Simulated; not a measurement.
# Simulated STM of Pt(221), part 3 of 3

What would an STM show on Pt(221) at several biases?

Plane-wave DFT, PBE-D3(BJ), built-in PAW (the session's first sound run).

So far, work function, upper face (eV): step 2 (relaxing the slab) 5.41.

## Step 3: Band densities for the images (continued)

Level of this step: plane-wave DFT, PBE-D3(BJ), built-in PAW; Tersoff-Hamann images.

Band density in the cb plane at fractional x = 0.000, with atoms of Pt within 0.2 Å of it.

Ten steps, logarithmic in the rise over the least value, from '0' (0.00 Å⁻³) to '9' (0.65 Å⁻³), each cell a mean:
```
00001112333111221001111026888763100000000000
00011222111011221023432148999974210000000000
00011222210001111247765248999974210000000000
00012222211122111468898425788753200000000000
00011222212455421589998512455532100000000000
00011222224788752589886311122211000000000000
00001111136888862357775211111111000000000000
00000111136888862123442112221111110000000000
00000000135788752011110012211233321000000000
00000000113466521111100111112466532100000000
00000000111222211222112221026888753100000000
00000001111111001121135553137998863100000000
00000001222211001110257876237998863200000000
00000001122221123321368887426888753100000000
00000001111111466652378887413565542100000000
00000112211112688863257886310123321000000000
00000134454213688874135664211111110000000000
00001256787522578874112332112221100000000000
00001368998742478763111110012221100000000000
00001358999841245431112110011111100000000000
00001246888740112110122211222111000000000000
00001124676421111000112113565432100000000000
```
Columns run along c (16.0 Å, from fractional 0.23 to 0.86 of the cell), rows up along b (8.3 Å). Atoms in or near the plane, at fractional coordinates: Pt at (0.36, 0.11), Pt at (0.41, 0.67), Pt at (0.46, 0.23), Pt at (0.52, 0.78), Pt at (0.56, 0.35), Pt at (0.62, 0.90), Pt at (0.66, 0.44).

Band density in the cb plane at fractional x = 0.000, with atoms of Pt within 0.2 Å of it.

Ten steps, logarithmic in the rise over the least value, from '0' (0.0 Å⁻³) to '9' (1.1 Å⁻³), each cell a mean:
```
00011222333212222101111137998753200000000000
00012232211112222124432148999974210000000000
00012333221011221257765247999974210000000000
00112333321222211368887425788863200000000000
00012333222465422589998423456542100000000000
00012232224788752478986311223321000000000000
00001222236889863356775212221111000000000000
00000111246899862123443122221122110000000000
00000001135788752111211122221234321000000000
00000000123466531122100112113566542100000000
00000001122233211222112322136889753100000000
00000001222221001221135653148999864200000000
00000011223221011111258886247999864200000000
00000011222221234321378987436998863100000000
00000011222222467653468987424666542100000000
00000122322113688874357887411233321000000000
00001234554323689875235764212222211000000000
00001357887633688874112332122222210000000000
00002368999852478863111110122222110000000000
00002468999852245532222210112222110000000000
00001357899741122211222212332221100000000000
00001235677521221101122124665432100000000000
```
Columns run along c (16.0 Å, from fractional 0.23 to 0.86 of the cell), rows up along b (8.3 Å). Atoms in or near the plane, at fractional coordinates: Pt at (0.36, 0.11), Pt at (0.41, 0.67), Pt at (0.46, 0.23), Pt at (0.52, 0.78), Pt at (0.56, 0.35), Pt at (0.62, 0.90), Pt at (0.66, 0.44).

By hand: a state at energy E under a flat barrier decays with κ = 0.512 √(barrier in eV) Å⁻¹. For the window at +0.2 V the mean barrier is 5.40 − (+0.10) = 5.30 eV, so κ = 1.18 Å⁻¹ for states at the zone centre; the fit gives 1.23 Å⁻¹. It is larger, as for states with momentum along the surface, which decay faster.

Over the biases and setpoints the corrugation runs from 0.85 to 1.5 Å.

## Step 4: The same run with other settings

A run with a changed input: it repeats the earlier run that gave the images with kpoints.mp_grid.grid from [22, 8, 1] to [6, 2, 1]; its output block differs too.

File input.yaml:

```yaml
crystal:
  lattice:
    - [2.77185858, 0.0, 0.0]
    - [0.0, 8.31557575, 0.0]
    - [0.0, 0.0, 25.4933333333]
  atoms:
    - { symbol: Pt, position: [0.5, 0.83333333, 0.3334205021] }
    - { symbol: Pt, position: [0.0, 0.11111111, 0.3590481172] }
    - { symbol: Pt, position: [0.5, 0.38888889, 0.3846757322] }
    - { symbol: Pt, position: [0.0, 0.66666667, 0.4103033473] }
    - { symbol: Pt, position: [0.5, 0.9441963325, 0.438346139] }
    - { symbol: Pt, position: [0.0, 0.2281634459, 0.4634835079] }
    - { symbol: Pt, position: [0.5, 0.5120950918, 0.4884675951] }
    - { symbol: Pt, position: [0.0, 0.7830437952, 0.5169746873] }
    - { symbol: Pt, position: [0.5, 0.0607580925, 0.539732175] }
    - { symbol: Pt, position: [0.0, 0.3461400517, 0.5630767381] }
    - { symbol: Pt, position: [0.5, 0.6329531241, 0.5975065592] }
    - { symbol: Pt, position: [0.0, 0.9027636046, 0.6219938204] }
    - { symbol: Pt, position: [0.5, 0.1687689488, 0.6431642255] }
    - { symbol: Pt, position: [0.0, 0.4398908068, 0.6635554125] }
kpoints:
  mp_grid: { grid: [6, 2, 1] }
hamiltonian:
  xc: pbe
  dispersion: d3bj
scf:
  occupations: { method: fermi_dirac, width: 0.05 }
  convergence: { dr2_threshold: 1.0e-09 }
  n_extra_bands: 28
efield:
  axis: 3
  dipole_correction: true
  ramp_position: 0.97
  ramp_width: 0.06
output:
  band_densities: [{ e_range: [-0.7, 0] }, { e_range: [0, 0.7] }]
  write_potential: true
  write_density: true
  volumetric_format: npy
```

The run is started by

```
dft run input.yaml --threads 4 --pin off --max-ram 6144MiB --backend cpu --events-out ev --progress --plain --runs-dir out
```

Numbers of over 12 decimals in the logs are rounded to 6 here.

Output:

```text
[...]
Crystal: 14 atoms, lattice volume = 587.611 Å³
Basis set: ecut = 420 eV, 11547 PW (Γ)
Bands: 154, of which v1, the nominal top of the filled ones, is band 126 counted from 1 (125 counted from 0)
Symmetry: 2 space group operations
[...]
k-points: 8 of 12
[...]
SCF iter   1: F=—  HF=-175325.732557 eV  |F-HF|=—  |Δ(HF+E_count)|=         —  Δρ=8.67e-3  dr2=2.79e0  ethr=1.77e-3  p=-0.010 e·Å  D=-3.19e-3 V/Å  ΔV_dip=0.08 eV  dr2_dipole=1.55e-1  V_vac-E_F(+/−)=5.15/5.07 eV  ⟨swp⟩=8.0  Hψ=5284  notcnv=0  defer=48
[...]
SCF iter  15: F=-175325.672808 eV  HF=-175325.672808 eV  |F-HF|=0.00e0  |Δ(HF+E_count)|=  4.95e-10  Δρ=1.83e-7  dr2=4.47e-10  ethr=1.00e-12  p=0.003 e·Å  D=1.05e-3 V/Å  ΔV_dip=-0.03 eV  dr2_dipole=2.06e-12  V_vac-E_F(+/−)=5.36/5.38 eV  ⟨swp⟩=13.8  Hψ=4140  notcnv=0
SCF 1 converged in 15 iterations: F = -175325.672808 eV  dr2 = 4.47e-10
[...]
SCF converged after 15 iterations
Free energy (F): -175325.672808 eV
[...]
Internal energy: -175325.480167 eV  (E = F + TS)
E sigma→0 (E₀):  -175325.576488 eV
Entropy (-TS):   -0.192641 eV (-13.760 meV/atom)
Fermi energy:    4.918748 eV
Dipole field:    D = 0.001049 V/Å  (p = 0.003407 e·Å, saw-weighted, corrected)
Work function:   Φ+ = 5.3577 eV   Φ− = 5.3844 eV
[...]
--- Band table (eV; the first three rows and the last of 8) ---
  k-point 0: bands = [... 122 lower, 4.3448, 4.5287, 4.5410, 4.5542, 4.6697, 4.7344, 4.9154, 4.9301, ... 24 higher]
  k-point 1: bands = [... 122 lower, 4.4962, 4.6230, 4.6435, 4.7232, 4.9077, 4.9554, 4.9759, 5.0571, ... 24 higher]
  k-point 2: bands = [... 122 lower, 4.3693, 4.5304, 4.6151, 4.7215, 4.8003, 4.9044, 4.9651, 5.0548, ... 24 higher]
  k-point 7: bands = [... 122 lower, 5.1908, 5.2489, 5.3552, 5.3833, 6.7361, 6.7485, 6.8830, 6.8862, ... 24 higher]
--- Band densities, each state counted as filled ---
  window                                       electrons  max residual (eV)  cut levels
  e_range: [-0.7, 0]                           15.666667             3.9e-6           0
  e_range: [0, 0.7]                            11.166667             1.5e-4           0
```

Elapsed: 20 s, on 4 threads of Intel Xeon Platinum 8488C (Sapphire Rapids), shared host; peak memory 2.2 GiB; 77 s of CPU time.

```tsv
quantity	this run	earlier run	difference
work function, upper face (eV)	5.358	5.403	-0.046
work function, lower face (eV)	5.384	5.430	-0.045
dipole along the normal (e·Å)	0.003407	0.003323	8.4e-5
decay constant at -0.7 V (Å⁻¹)	1.278	1.299	-0.021
corrugation at -0.7 V, setpoint from 3 Å (Å)	1.347	1.184	0.16
decay constant at +0.7 V (Å⁻¹)	1.197	1.212	-0.015
corrugation at +0.7 V, setpoint from 3 Å (Å)	1.030	1.220	-0.19
```

What moves beyond 0.01 in its unit (for the dipole 0.5 % and 5e-5 e·Å, for corrugations under 0.1 Å a tenth of their size): corrugation at +0.7 V, setpoint from 3 Å (-0.19 Å), corrugation at -0.7 V, setpoint from 3 Å (+0.162 Å), work function, upper face (-0.0458 eV), work function, lower face (-0.0451 eV) and decay constant at -0.7 V (-0.0209 Å⁻¹), among others.

The change shows in the results, which are not taken further.

## Step 5: The same run with other settings

Another changed input: it repeats the earlier run that gave the images with scf.occupations.width from 0.05 to 0.2, crystal.symmetry to detect: false and kpoints.mp_grid.grid from [22, 8, 1] to [28, 10, 1]; its output block differs too.

Changes to input.yaml since step 4:

```diff
@@ -20,4 +20,5 @@
     - { symbol: Pt, position: [0.0, 0.4398908068, 0.6635554125] }
+  symmetry: { detect: false }
 kpoints:
-  mp_grid: { grid: [6, 2, 1] }
+  mp_grid: { grid: [28, 10, 1] }
 hamiltonian:
@@ -26,3 +27,3 @@
 scf:
-  occupations: { method: fermi_dirac, width: 0.05 }
+  occupations: { method: fermi_dirac, width: 0.2 }
   convergence: { dr2_threshold: 1.0e-09 }
```

Output:

```text
[...]
Crystal: 14 atoms, lattice volume = 587.611 Å³
Basis set: ecut = 420 eV, 11547 PW (Γ)
Bands: 154, of which v1, the nominal top of the filled ones, is band 126 counted from 1 (125 counted from 0)
Symmetry: 1 space group operations
k-points: 142 of 280 (time reversal used)
[...]
SCF iter   1: F=—  HF=-175326.871425 eV  |F-HF|=—  |Δ(HF+E_count)|=         —  Δρ=6.09e-3  dr2=1.83e0  ethr=1.77e-3  p=-0.010 e·Å  D=-3.19e-3 V/Å  ΔV_dip=0.08 eV  dr2_dipole=2.25e-1  V_vac-E_F(+/−)=5.14/5.06 eV  ⟨swp⟩=7.8  Hψ=95350  notcnv=0  defer=492
[...]
SCF iter  12: F=-175326.841405 eV  HF=-175326.841405 eV  |F-HF|=9.31e-10  |Δ(HF+E_count)|=   3.26e-9  Δρ=1.84e-7  dr2=5.51e-10  ethr=1.00e-12  p=0.002 e·Å  D=7.52e-4 V/Å  ΔV_dip=-0.02 eV  dr2_dipole=7.23e-12  V_vac-E_F(+/−)=5.40/5.42 eV  ⟨swp⟩=15.7  Hψ=70403  notcnv=0
SCF 1 converged in 12 iterations: F = -175326.841405 eV  dr2 = 5.51e-10
[...]
WARN: The input density's exchange-correlation potential varies sharply where the density is thin. Do not read a vacuum level from v_tot or v_xc, or from such a field of the output density. On a cell that repeats whose density bears no net charge and no dipole along the vacuum's axis use v_es (v_loc + v_h of the components); under efield.dipole_correction with no amplitude use v_es + v_field, which holds any external [...]
SCF converged after 12 iterations
the last check of whether an eigenvalue changes by more than its tolerance under the output density was not made (no_room)
Free energy (F): -175326.841405 eV
[...]
Internal energy: -175324.218402 eV  (E = F + TS)
E sigma→0 (E₀):  -175325.529903 eV
Entropy (-TS):   -2.623003 eV (-187.357 meV/atom)
Fermi energy:    4.901850 eV
Dipole field:    D = 0.000749 V/Å  (p = 0.002434 e·Å, saw-weighted, corrected)
Work function:   Φ+ = 5.4031 eV   Φ− = 5.4222 eV
[...]
--- Band table (eV; the first three rows and the last of 142) ---
  k-point 0: bands = [... 122 lower, 4.2862, 4.4674, 4.4919, 4.5002, 4.6362, 4.6976, 4.8769, 4.8909, ... 24 higher]
  k-point 1: bands = [... 122 lower, 4.3399, 4.4529, 4.4784, 4.5460, 4.6245, 4.7110, 4.8621, 4.9111, ... 24 higher]
  k-point 2: bands = [... 122 lower, 4.3381, 4.4455, 4.5242, 4.6022, 4.6152, 4.7518, 4.8096, 4.9134, ... 24 higher]
  k-point 141: bands = [... 122 lower, 5.1498, 5.2152, 5.3192, 5.3475, 6.7014, 6.7171, 6.8453, 6.8457, ... 24 higher]
--- Band densities, each state counted as filled ---
  window                                       electrons  max residual (eV)  cut levels
  e_range: [-0.7, 0]                           16.807143             4.6e-6           0
  e_range: [0, 0.7]                             9.335714             2.1e-5           0
```

The job ended after 5.7 min (4 threads; peak memory 5.7 GiB).

```tsv
quantity	this run	earlier run	difference
work function, upper face (eV)	5.403	5.403	-3.9e-4
dipole along the normal (e·Å)	0.002434	0.003323	-8.9e-4
decay constant at -0.7 V (Å⁻¹)	1.290	1.299	-0.0094
corrugation at -0.7 V, setpoint from 3 Å (Å)	1.202	1.184	0.018
decay constant at +0.7 V (Å⁻¹)	1.210	1.212	-0.0015
corrugation at +0.7 V, setpoint from 3 Å (Å)	1.209	1.220	-0.011
```

What moves beyond 0.01 in its unit (for the dipole 0.5 % and 5e-5 e·Å, for corrugations under 0.1 Å a tenth of their size): dipole along the normal (-0.000889 e·Å), corrugation at -0.7 V, setpoint from 3 Å (+0.0179 Å) and corrugation at +0.7 V, setpoint from 3 Å (-0.0105 Å).

The change shows in the results, which are not taken further.

## Step 6: What came out

```json
{
 "work function": "5.40 eV",
 "filled states, sample bias -0.2 V, setpoint the mean density at 3 Å": "corrugation 1.2 Å, highest over Pt",
 "filled states, sample bias -0.2 V, setpoint the mean density at 4.5 Å": "corrugation 0.96 Å, highest over Pt",
 "filled states, sample bias -0.7 V, setpoint the mean density at 3 Å": "corrugation 1.2 Å, highest over Pt",
 "filled states, sample bias -0.7 V, setpoint the mean density at 4.5 Å": "corrugation 0.95 Å, highest over Pt",
 "filled states, sample bias -1.5 V, setpoint the mean density at 3 Å": "corrugation 1.2 Å, highest over Pt",
 "filled states, sample bias -1.5 V, setpoint the mean density at 4.5 Å": "corrugation 0.89 Å, highest over Pt",
 "empty states, sample bias +0.2 V, setpoint the mean density at 3 Å": "corrugation 1.5 Å, highest over Pt",
 "empty states, sample bias +0.2 V, setpoint the mean density at 4.5 Å": "corrugation 1.1 Å, highest over Pt",
 "empty states, sample bias +0.7 V, setpoint the mean density at 3 Å": "corrugation 1.2 Å, highest over Pt",
 "empty states, sample bias +0.7 V, setpoint the mean density at 4.5 Å": "corrugation 0.85 Å, highest over Pt",
 "empty states, sample bias +1.5 V, setpoint the mean density at 3 Å": "corrugation 1.2 Å, highest over Pt",
 "empty states, sample bias +1.5 V, setpoint the mean density at 4.5 Å": "corrugation 0.88 Å, highest over Pt"
}
```

What this shows: The bright spots lie over Pt in the filled states and over Pt in the empty states, with corrugations from 0.85 to 1.5 Å. Between 3 and 5 Å the density falls as exp(−2κz) with κ from 1.14 to 1.34 Å⁻¹, so the current drops by a factor of 9.9 to 15 per ångström. On this stepped face the corrugation is mostly the profile of the step. The Tersoff-Hamann model takes an s-wave tip and leaves out forces between tip and sample. The in-plane cell was held at the value typed in, not relaxed. Spin-orbit coupling is left out, which matters for the bands of elements this heavy.

[Logs are printed without paths, hosts, clocks, repeated set-up lines and the standing remarks that a program may print on its own settings, such as how far it seeks lower states.]

[Hosts, paths, dates, database ids (printed as entryN), source tags and the programs' standing remarks are cut or masked in the printed files.]
